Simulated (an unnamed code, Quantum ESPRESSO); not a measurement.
# N on top sites of TaN(001): the work function of the upper face at a withheld member of a series

Method. Quantum ESPRESSO 7.5, PBE, GBRV ultrasoft. Slabs of 3 layers, covered on the upper face; adsorbates and the top layer relax in a periodic cell, the rest is held (the clean slab relaxes both outer layers); a run under open boundaries (ESM, bc1) gives both vacuum levels. Cells of one to 6 surface sites carry the coverages, on meshes of like density; cold smearing of 0.02 Ry. The slabs take the lattice constants of the bulk relaxed by the same program. The series steps the coverage.

| coverage | work function of the upper face (eV) |
| --- | --- |
| 0 ML | 3.363 |
| 0.1667 ML | 5.419 |
| 0.25 ML | 6.116 |
| 0.3333 ML | 6.578 |
| 0.5 ML | 8.176 |
| 0.6667 ML | 8.508 |
| 1 ML | 9.330 |

To predict: What is the work function of the upper face at 0.75 ML?

**Worked estimate.** The rows at 0.6667 ML and 1 ML give a slope of (9.330 − (8.508))/(1 − (0.6667)) = 2.466, so a straight line gives 8.713 eV. A parabola through these and the row at 0.5 ML gives 8.694 eV.

**The withheld run.** 8.790 eV. The line misses by −0.077 and the parabola by −0.096 eV.

Caveats: Thin slabs, one site and one ordered pattern a coverage; no reconstruction or subsurface sites; meshes differ a little between cells.

Wall times in the study that this comes from, which may hold more runs than are used here (Quantum ESPRESSO's pw.x, PBE, 6 to 37 atoms, k-mesh 3×4×1 to 7×7×1, cutoff 40 Ry), all on 16 MPI ranks of Arm Neoverse V2, shared host:

| run | runs | wall time |
| --- | --- | --- |
| relaxation of atoms | 8 | 41 s to 58 min each |
| SCF | 8 | 14 s to 12 min each |
